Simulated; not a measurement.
# 1T-MnCl2 monolayer in a perpendicular field, part 2 of 2

Wanted: the out-of-plane response of the 1T-MnCl2 monolayer. A positive field points along +c.

Plane-wave DFT, PBE-D3(BJ), built-in PAW (set soft_1); PAW set soft_1.

So far. Step 2 (Relaxing the slab): The lattice constant a goes from 3.720 to 3.660 Å.

## 3. Single point, field 0

A sawtooth potential applies the field, turning back in the middle of the vacuum. With the dipole correction the typed value is the field outside the slab. The induced dipole is small, so the SCF threshold is tight.

The cell differs from the one that the last finished run ended in (c 34.959 → 20.800 Å).

File input.yaml:

```yaml
crystal:
  lattice:
    - [3.6602426765, 0.0, 0.0]
    - [-1.8301213382, 3.1698631419, 0.0]
    - [0.0, 0.0, 20.7995788229]
  atoms:
    - { symbol: Cl, position: [0.6666666667, 0.3333333333, 0.4327010694], spin: 0.12 }
    - { symbol: Mn, position: [0.0, 0.0, 0.5], spin: 4.37 }
    - { symbol: Cl, position: [0.3333333333, 0.6666666667, 0.5672989306], spin: 0.12 }
magnetization:
  spin_polarized: true
kpoints:
  mp_grid: { grid: [18, 18, 1] }
  band_path:
    path: [[0, 0, 0], [0.5, 0, 0], [0.33333333, 0.33333333, 0], [0, 0, 0]]
    npoints: 16
hamiltonian:
  xc: pbe
  dispersion: d3bj
  pseudopotentials: { kind: paw, paw: { folder: soft_1 } }
scf:
  occupations: { method: fermi_dirac, width: 0.02585 }
  convergence: { dr2_threshold: 1.0e-10 }
efield:
  axis: 3
  dipole_correction: true
  ramp_position: 0.97
  ramp_width: 0.06
  amplitude: 0
output:
  dos: { projected: true, e_range: [-6, 5] }
  write_potential: true
  write_density: true
  volumetric_format: npy
  elf: true
```

Run with:

```console
> dft run input.yaml --threads 2 --pin off --max-ram 3072MiB --backend cpu --events-out ev --progress --plain --runs-dir out
```

Numbers of over 12 decimals in the logs are rounded to 6 here.

The log of the run:

```text
[...]
Crystal: 3 atoms, lattice volume = 241.326 Å³
Basis set: ecut = 420 eV, 4677 PW (Γ)
Bands: 21, of which v1, the nominal top of the filled ones, is band 15 counted from 1 (14 counted from 0)
Symmetry: 6 space group operations
k-points: 37 of 324 (time reversal used)
[...]
Starting moments: Σ|m| = 4.61 μB on 3 of 3 sites
[...]
SCF iter   1: F=—  HF=-6060.405664 eV  |F-HF|=—  |Δ(HF+E_count)|=         —  Δρ=2.14e-2 (↑2.14e-2 ↓9.47e-3)  dr2=6.31e-1  dr2_m=4.13e-1  M=5.000 μB ∫|m|=5.000 μB  β_m=1.00  ethr=2.18e-3  p=0.000 e·Å  D=3.29e-14 V/Å  ΔV_dip=-0.00 eV  dr2_dipole=2.78e-12  V_vac-E_F(+/−)=5.24/5.24 eV  ⟨swp⟩=1.0  Hψ=12847  notcnv=0
[...]
efield: sawtooth ramp at fractional position 0.9700 (set: `efield.ramp_position`, or a place that a band, a saddle search or an elastic batch's reference lends), width 0.0600; the density the first Hamiltonian is built on has a dipole p = 0.000 e·Å; the dipole correction subtracts the counter field D = 3.29e-14 V/Å, which shifts the + side's vacuum level by -0.00 eV against the − side's; the planar-averaged density in the ramp window peaks in size at 1.4e-7 e/Å³
[...]
SCF iter   2: F=—  HF=-6060.952594 eV  |F-HF|=—  |Δ(HF+E_count)|=   5.47e-1  Δρ=5.22e-3 (↑4.20e-3 ↓5.22e-3)  dr2=1.76e-1  dr2_m=1.16e-3  M=5.000 μB ∫|m|=5.000 μB  β_m=1.00  ethr=2.18e-3  p=-0.000 e·Å  D=-6.12e-7 V/Å  ΔV_dip=0.00 eV  dr2_dipole=7.58e-13  V_vac-E_F(+/−)=4.92/4.92 eV  ⟨swp⟩=3.3  Hψ=2839  notcnv=0  defer=1  κ⁻¹=1.0e0(r=1)
density mixer auto → broyden: gapped, with few screened modes (density of states about μ 0.14 of a free-electron gas's, 12 screened modes)
SCF iter   3: F=—  HF=-6061.342632 eV  |F-HF|=—  |Δ(HF+E_count)|=   3.90e-1  Δρ=2.89e-3 (↑2.67e-3 ↓2.89e-3)  dr2=5.43e-2  dr2_m=9.04e-5  M=5.000 μB ∫|m|=5.000 μB  β_m=1.00  ethr=6.08e-4  p=-0.000 e·Å  D=-2.39e-7 V/Å  ΔV_dip=0.00 eV  dr2_dipole=2.20e-15  V_vac-E_F(+/−)=5.05/5.05 eV  ⟨swp⟩=3.2  Hψ=2903  notcnv=0  defer=4  κ⁻¹=5.6e-2(r=2)
[...]
SCF iter  14: F=-6061.615792 eV  HF=-6061.615792 eV  |F-HF|=7.28e-12  |Δ(HF+E_count)|=  3.73e-11  Δρ=2.11e-8 (↑2.11e-8 ↓2.06e-8)  dr2=1.61e-12  dr2_m=1.41e-14  M=5.000 μB ∫|m|=5.000 μB  ethr=1.00e-12  p=-0.000 e·Å  D=-8.63e-9 V/Å  ΔV_dip=0.00 eV  dr2_dipole=5.15e-16  V_vac-E_F(+/−)=5.42/5.42 eV  ⟨swp⟩=2.8  Hψ=4998  notcnv=0
SCF 1 converged in 14 iterations: F = -6061.615792 eV  dr2 = 1.61e-12
[...]
this state was not tested for a lower state beside it, because the mixer in use, unlike msr1, does not test its closes by its own steps (another_mixer; see scf.mixing.algorithm and scf.lower_state_search)
NSCF: frozen V_eff on 49 k-points
efield: sawtooth ramp at fractional position 0.9700 (kept from the solve that this one continues, or follows in the run), width 0.0600; the density the first Hamiltonian is built on has a dipole p = -0.000 e·Å; the dipole correction subtracts the counter field D = -8.63e-9 V/Å, which shifts the + side's vacuum level by +0.00 eV against the − side's; the planar-averaged density in the ramp window peaks in size at 1.4e-7 e/Å³
SCF converged after 14 iterations
Magnetization: 5.0000 μB (17.0000 up, 12.0000 down)
Absolute magnetization: 5.0003 μB (∫|ρ↑−ρ↓|, with the PAW one-centre terms)
[...]
Per-site moments (μB) at R_I (Å): [(0.118673, 1.045604), (4.370875, 1.045604), (0.118673, 1.045604)]
Free energy (F): -6061.615792 eV
[...]
Internal energy: -6061.615792 eV  (E = F + TS)
E sigma→0 (E₀):  -6061.615792 eV
Fermi energy:    -2.264931 eV
Dipole field:    D = 0.000000 V/Å  (p = 0.000000 e·Å, saw-weighted, corrected)
Work function:   Φ+ = 5.4247 eV   Φ− = 5.4247 eV
Levels:          The Fermi level and band energies are counted from a zero that moves with the ramp; work functions are not
[...]
--- Band table (eV; the first three rows and the last of 74) ---
  k-point 0 ↑: bands = [... 11 lower, -5.2296, -5.2005, -5.2005, -4.7638, -3.1173, -3.1173, 0.6219, 2.0181, ... 2 higher]
  k-point 1 ↑: bands = [... 11 lower, -5.4122, -5.0977, -5.0333, -4.7035, -3.1832, -3.1313, 0.7281, 2.1426, ... 2 higher]
  k-point 2 ↑: bands = [... 11 lower, -5.4435, -5.0745, -4.8838, -4.6100, -3.3437, -3.1671, 1.0177, 2.4596, ... 2 higher]
  k-point 36 ↓: bands = [... 11 lower, -5.8915, -0.7980, -0.6212, -0.6212, 0.0693, 0.0693, 3.8087, 5.0381, ... 2 higher]
```

It took 42 s on 2 threads of Arm Neoverse V1, shared host; peak memory 0.7 GiB.

Numbers from this step:

```
gap on the k-mesh                 : 1.709 eV
dipole along the normal           : 2.55e-8 e·Å
gap along the path                : 1.709 eV
ionisation energy, upper face     : 6.277 eV
electron affinity, upper face     : 4.568 eV
gap, the smaller of path and mesh : 1.709 eV
```

Running mean over a fixed 2.7 Å (it still follows the layers) of the planar mean; the ramp of the sawtooth is left out. Electron's electrostatic potential energy less the Fermi level against z:

| z (Å) | electron's electrostatic potential energy less the Fermi level (eV) |
| --- | --- |
| 2.89 | 5.42 |
| 3.32 | 5.42 |
| 3.76 | 5.42 |
| 4.04 | 5.42 |
| 4.48 | 5.42 |
| 4.91 | 5.42 |
| 5.34 | 5.42 |
| 5.78 | 5.42 |
| 6.07 | 5.40 |
| 6.50 | 5.33 |
| 6.93 | 5.01 |
| 7.37 | 3.90 |
| 7.80 | 2.23 |
| 8.23 | 0.565 |
| 8.52 | -0.555 |
| 8.96 | -2.81 |
| 9.39 | -5.16 |
| 9.82 | -6.42 |
| 10.26 | -6.73 |
| 10.54 | -6.73 |
| 10.98 | -6.42 |
| 11.41 | -5.16 |
| 11.84 | -2.81 |
| 12.28 | -0.555 |
| 12.57 | 0.565 |
| 13.00 | 2.23 |
| 13.43 | 3.90 |
| 13.87 | 5.01 |
| 14.30 | 5.33 |
| 14.73 | 5.40 |
| 15.02 | 5.42 |
| 15.46 | 5.42 |
| 15.89 | 5.42 |
| 16.32 | 5.42 |
| 16.76 | 5.42 |
| 17.04 | 5.42 |
| 17.48 | 5.42 |
| 17.91 | 5.42 |

The density of states has structure finer than the step of the table below, so its rows give means over 0.25 eV, whole bins alone (the curve runs from -6 to 2.85 eV). Peaks (eV: height): total -5.390: 12.8, -4.810: 10.7, -3.790: 10.1, -2.360: 10.8, -1.070: 9.52, 1.770: 15.0, 2.240: 9.51; up -5.390: 11.1, -4.810: 9.70, -2.800: 8.77, -2.470: 8.50, -2.360: 10.8, -1.230: 7.80, -1.070: 9.52; down -5.120: 7.61, -3.790: 8.38, -2.990: 6.91, 1.200: 7.15, 1.770: 15.0, 2.240: 9.51, 2.440: 6.07.

The density of states by energy, zero at the Fermi level of the run, which the smearing sets inside the gap; means over each step; values in states/eV a cell:

```csv
energy (eV),total,up,down
-5.75,2.24,1.76,0.488
-5.50,3.33,2.11,1.22
-5.25,3.52,1.43,2.09
-5.00,3.47,0.805,2.67
-4.75,4.80,3.94,0.853
-4.50,4.04,3.28,0.761
-4.25,2.46,1.27,1.19
-4.00,5.47,2.27,3.19
-3.75,6.57,1.68,4.89
-3.50,3.74,1.03,2.71
-3.25,3.16,1.23,1.93
-3.00,2.51,0.342,2.17
-2.75,4.38,4.27,0.114
-2.50,5.69,5.69,0
-2.25,1.99,1.99,0
-2.00,0,0,0
-1.75,0,0,0
-1.50,0,0,0
-1.25,3.31,3.31,0
-1.00,4.82,4.82,0
-0.75,0.0677,0.0677,0
-0.50,0,0,0
-0.25,0,0,0
0.00,0,0,0
0.25,0,0,0
0.50,0,0,0
0.75,0.0631,0,0.0631
1.00,1.61,0,1.61
1.25,2.80,0,2.80
1.50,2.63,0,2.63
1.75,4.61,0,4.61
2.00,0.437,0,0.437
2.25,5.39,0,5.39
2.50,2.33,0,2.33
```

Projected DOS per atom over height of the atomic layer and energy from the Fermi level. Layers: Cl Mn Cl from below.

Ten even steps from '_' (0.00 states/eV) to '@' (4.06 states/eV), each cell a mean:
```
__::__
__%%__
__##__
__**__
__--__
______
______
______
______
::++::
__..__
______
__--__
__@@__
::::::
--__--
**..**
--..--
==--==
--..--
--..--
......
```
Columns: height of the atomic layer (Å) from 9 to 11.8; rows upwards: energy from the Fermi level (eV) from -5.96 to 2.77.

Projected DOS per atom, spin up over height of the atomic layer and energy from the Fermi level. Layers: Cl Mn Cl from below.

Ten even steps from '_' (0.00 states/eV) to '@' (4.06 states/eV), each cell a mean:
```
______
______
______
______
______
______
______
______
______
::++::
__..__
______
__--__
__@@__
__::__
..__..
..__..
..__..
------
__..__
::..::
..__..
```
Columns: height of the atomic layer (Å) from 9 to 11.8; rows upwards: energy from the Fermi level (eV) from -5.96 to 2.77.

Projected DOS per atom, spin down over height of the atomic layer and energy from the Fermi level. Layers: Cl Mn Cl from below.

Ten even steps from '_' (0.00 states/eV) to '@' (3.36 states/eV), each cell a mean:
```
__::__
__@@__
__@@__
__##__
__==__
______
______
______
______
______
______
______
______
______
::__::
--__--
++..++
::__::
..__..
--__--
..__..
______
```
Columns: height of the atomic layer (Å) from 9 to 11.8; rows upwards: energy from the Fermi level (eV) from -5.96 to 2.77.

Deep bands are left out, so band numbers here count from the lowest band kept and differ from the log's. Electronic bands along the path, in eV, zero at the Fermi level of the run, which the smearing sets inside the gap; # counts the bands kept:

| point | up #8 | up #9 | up #10 | up #11 | down #7 | down #8 | down #9 | down #10 |
| --- | --- | --- | --- | --- | --- | --- | --- | --- |
| Γ | -2.94 | -2.50 | -0.85 | -0.85 | 1.20 | 1.20 | 1.45 | 2.28 |
| halfway | -2.47 | -2.29 | -1.32 | -0.98 | 1.05 | 1.56 | 1.69 | 2.12 |
| M | -2.65 | -2.50 | -1.00 | -0.93 | 0.86 | 1.75 | 1.79 | 2.39 |
| halfway | -2.56 | -2.44 | -1.14 | -1.05 | 1.15 | 1.72 | 1.72 | 2.29 |
| K | -2.42 | -2.42 | -1.18 | -1.18 | 1.47 | 1.64 | 1.64 | 2.33 |
| halfway | -2.38 | -2.36 | -1.20 | -1.18 | 1.32 | 1.33 | 1.77 | 2.14 |
| Γ | -2.94 | -2.50 | -0.85 | -0.85 | 1.20 | 1.20 | 1.45 | 2.28 |

Spin density in the ca plane at fractional y = 0.000, with atoms of Mn within 0.2 Å of it.

Ten even steps from '0' (0.0 e/Å³) to '9' (7.9 e/Å³), each cell a mean:
```
00000000000000000000000363000000000000000000
00000000000000000000000010000000000000000000
00000000000000000000000000000000000000000000
00000000000000000000000000000000000000000000
00000000000000000000000000000000000000000000
00000000000000000000000000000000000000000000
00000000000000000000000000000000000000000000
00000000000000000000000000000000000000000000
00000000000000000000000131000000000000000000
00000000000000000000000594000000000000000000
```
Columns run along c (16.0 Å, from fractional 0.08 to 0.85 of the cell), rows up along a (3.7 Å). Atoms in or near the plane, at fractional coordinates: Mn at (0.50, 0.00).

ELF in the ca plane at fractional y = 0.000, with atoms of Mn within 0.2 Å of it. It is the smooth field of the valence electrons, not physical close to the nuclei.

Ten even steps from '0' (0.00) to '9' (0.78), each cell a mean:
```
00000000000000000000014787410000000000000000
00000000000000000011212454212110000000000000
00000000000000000245642111246542000000000000
00000000000000002478985212589874200000000000
00000000000000013689996212799985310000000000
00000000000000012589996212699975200000000000
00000000000000001357763111367753100000000000
00000000000000000123321232123321000000000000
00000000000000000000113676311000000000000000
00000000000000000000014898410000000000000000
```
Columns run along c (16.0 Å, from fractional 0.08 to 0.85 of the cell), rows up along a (3.7 Å). Atoms in or near the plane, at fractional coordinates: Mn at (0.50, 0.00).

Valence density in the ca plane at fractional y = 0.000, with atoms of Mn within 0.2 Å of it. It is the smooth field of the valence electrons, not physical close to the nuclei.

Values in e/Å³, 6 rows by 16 columns, each cell a mean:
```
 0  0  0  0  0  0  0  0  6  4  0  0  0  0  0  0
 0  0  0  0  0  0  0  0  0  0  0  0  0  0  0  0
 0  0  0  0  0  0  0  0  0  0  0  0  0  0  0  0
 0  0  0  0  0  0  0  0  0  0  0  0  0  0  0  0
 0  0  0  0  0  0  0  0  1  1  0  0  0  0  0  0
 0  0  0  0  0  0  0  0 10  6  0  0  0  0  0  0
```
Columns run along c (16.0 Å, from fractional 0.08 to 0.85 of the cell), rows up along a (3.7 Å). Atoms in or near the plane, at fractional coordinates: Mn at (0.50, 0.00).

The gap is 1.71 eV, with the valence edge 6.28 eV and the conduction edge 4.57 eV under the upper vacuum level.

## 4. Atoms held, field 0.1 V/Å

input.yaml, as its differences from that of step 3:

```diff
@@ -26,7 +26,6 @@
   dipole_correction: true
-  ramp_position: 0.97
-  ramp_width: 0.06
-  amplitude: 0
+  ramp_position: 0.9385
+  ramp_width: 0.1231
+  amplitude: 0.1
 output:
-  dos: { projected: true, e_range: [-6, 5] }
   write_potential: true
@@ -34,2 +33 @@
   volumetric_format: npy
-  elf: true
```

The log of the run:

```text
[...]
Crystal: 3 atoms, lattice volume = 241.326 Å³
Basis set: ecut = 420 eV, 4677 PW (Γ)
Bands: 21, of which v1, the nominal top of the filled ones, is band 15 counted from 1 (14 counted from 0)
Symmetry: 6 space group operations
k-points: 37 of 324 (time reversal used)
[...]
Starting moments: Σ|m| = 4.61 μB on 3 of 3 sites
[...]
k-point 1 ↑: bands = [... 11 lower, -5.4126, -5.0981, -5.0337, -4.7038, -3.1835, -3.1316, 0.7247, 2.1361, ... 2 higher]
  k-point 2 ↑: bands = [... 11 lower, -5.4439, -5.0748, -4.8842, -4.6103, -3.3440, -3.1673, 1.0140, 2.4416, ... 2 higher]
  k-point 36 ↓: bands = [... 11 lower, -5.8728, -0.7984, -0.6221, -0.6211, 0.0671, 0.0706, 3.8080, 5.0272, ... 2 higher]
[key lines of the parts left out:]
SCF converged after 14 iterations
Magnetization: 5.0000 μB (17.0000 up, 12.0000 down)
Free energy (F): -6061.617076 eV
Fermi energy:    -2.265255 eV
Dipole field:    D = 0.019260 V/Å  (p = 0.025687 e·Å, saw-weighted, corrected)
```

Wall time 41 s (2 threads); peak memory 0.7 GiB; 79 s of CPU time.

The dipole is 0.0257 e·Å, and the gap 1.709 eV.

## 5. Atoms held, field -0.1 V/Å

input.yaml, as its differences from that of step 4:

```diff
@@ -28,3 +28,3 @@
   ramp_width: 0.1231
-  amplitude: 0.1
+  amplitude: -0.1
 output:
```

The log of the run:

```text
[...]
Crystal: 3 atoms, lattice volume = 241.326 Å³
Basis set: ecut = 420 eV, 4677 PW (Γ)
Bands: 21, of which v1, the nominal top of the filled ones, is band 15 counted from 1 (14 counted from 0)
Symmetry: 6 space group operations
k-points: 37 of 324 (time reversal used)
[...]
Starting moments: Σ|m| = 4.61 μB on 3 of 3 sites
[...]
k-point 1 ↑: bands = [... 11 lower, -5.4124, -5.0979, -5.0335, -4.7036, -3.1833, -3.1314, 0.7249, 2.1363, ... 2 higher]
  k-point 2 ↑: bands = [... 11 lower, -5.4437, -5.0747, -4.8840, -4.6101, -3.3438, -3.1672, 1.0142, 2.4418, ... 2 higher]
  k-point 36 ↓: bands = [... 11 lower, -5.8726, -0.7982, -0.6219, -0.6209, 0.0673, 0.0708, 3.8081, 5.0273, ... 2 higher]
[key lines of the parts left out:]
SCF converged after 14 iterations
Magnetization: 5.0000 μB (17.0000 up, 12.0000 down)
Free energy (F): -6061.617076 eV
Fermi energy:    -2.265089 eV
Dipole field:    D = -0.019260 V/Å  (p = -0.025686 e·Å, saw-weighted, corrected)
```

The job ended after 40 s (2 threads; peak memory 0.7 GiB; 78 s of CPU time).

The dipole is -0.0257 e·Å, and the gap 1.709 eV.

## 6. Response, atoms held

This step: plane-wave DFT, PBE-D3(BJ), built-in PAW (set soft_1); response to a field along the normal, atoms held; PAW set soft_1.

The dipoles give the slope, and the difference of two potentials shows where the field is screened.

This step gave:

| Item | Value |
| --- | --- |
| equivalent conductor thickness p/(ε₀AE) | 4.006 Å |
| distance between the outer atoms | 2.800 Å |

The dipole of the cell by applied field:

| applied field (V/Å) | dipole of the cell (e·Å) |
| --- | --- |
| -0.1000 | -0.0257 |
| 0.0000 | 0 |
| 0.1000 | 0.0257 |

The total moment stays at 5 μB for applied field from -0.1 to 0.1 V/Å.

Local field over the applied field, running mean. From the potentials at -0.1 and 0.1 V/Å; running mean over 2.5 Å. Local field over applied field against z:

z (Å), local field over applied field and a bar from the least value:
```
      4.5      1.000 ##############################
      5.0      0.999 ##############################
      5.5      0.995 ##############################
      6.0      0.984 #############################
      6.5      0.953 ############################
      7.0      0.875 #########################
      7.5      0.741 ####################
      8.0      0.578 ###############
      8.5      0.417 #########
      9.0      0.291 ####
      9.5      0.218 #
     10.0      0.189 
     10.5      0.183 
     11.0      0.197 #
     11.5      0.241 ##
     12.0      0.335 ######
     12.5      0.479 ###########
     13.0      0.645 #################
     13.5      0.800 #######################
     14.0      0.913 ###########################
     14.5      0.969 #############################
     15.0      0.990 ##############################
     15.5      0.997 ##############################
     16.0      0.999 ##############################
     16.5      1.000 ##############################
```

Electrons, planar mean, per unit field. The induced electron density by z:

| z (Å) | induced electron density (e/Å³ per V/Å) |
| --- | --- |
| 4.5 | 1.2e-6 |
| 5.0 | 4.7e-6 |
| 5.5 | 1.7e-5 |
| 6.0 | 6.2e-5 |
| 6.5 | 2.1e-4 |
| 7.0 | 6.5e-4 |
| 7.5 | 0.00174 |
| 8.0 | 0.00336 |
| 8.5 | 0.00264 |
| 9.0 | 9.0e-4 |
| 9.5 | -3.4e-4 |
| 10.0 | -0.00105 |
| 10.5 | 2.9e-4 |
| 11.0 | 0.00111 |
| 11.5 | -2.8e-4 |
| 12.0 | -0.00139 |
| 12.5 | -0.00339 |
| 13.0 | -0.00277 |
| 13.5 | -0.00120 |
| 14.0 | -4.1e-4 |
| 14.5 | -1.3e-4 |
| 15.0 | -3.7e-5 |
| 15.5 | -1.0e-5 |
| 16.0 | -2.8e-6 |
| 16.5 | -7.3e-7 |

By hand: between -0.1 and 0.1 V/Å the dipole changes by 0.05137 e·Å, a slope of 0.2569 e·Å²/V. A perfect conductor of thickness t has p = ε₀AEt, so t = 180.95 × 0.2569 / 11.602 = 4.01 Å (e/ε₀ = 180.95 V·Å, A in Å²).

The induced dipole is that of a conductor 4.01 Å thick.

## 7. Results

```yaml
gap_without_field: 1.71 eV
ionisation_energy_upper_face: 6.28 eV
electron_affinity_upper_face: 4.57 eV
equivalent_conductor_thickness_atoms_held: 4.01 Å
```

**Reading.** The induced dipole equals that of a perfect conductor 4.01 Å thick, while the outer atoms lie 2.80 Å apart; an out-of-plane ε follows only once a thickness t is chosen, by 1 − 1/ε = 4.01 Å / t. The gap stays within 0.01 eV of 1.71 eV over the fields run, up to 0.1 V/Å in size. Semilocal functionals give gaps that are too small, and excitons are not included. The magnetic order is the one reached from the typed start; other orders were not compared.

[Logs are printed without paths, hosts, clocks, repeated set-up lines and the standing remarks that a program may print on its own settings, such as how far it seeks lower states.]

[Hosts, paths, dates, database ids (printed as entryN), source tags and the programs' standing remarks are cut or masked in the printed files.]

[Maps of the electrostatic potential energy from the program leave out the sawtooth potential of an applied field or a dipole correction, so their vacuum need not be flat; planar profiles and work functions include it.]
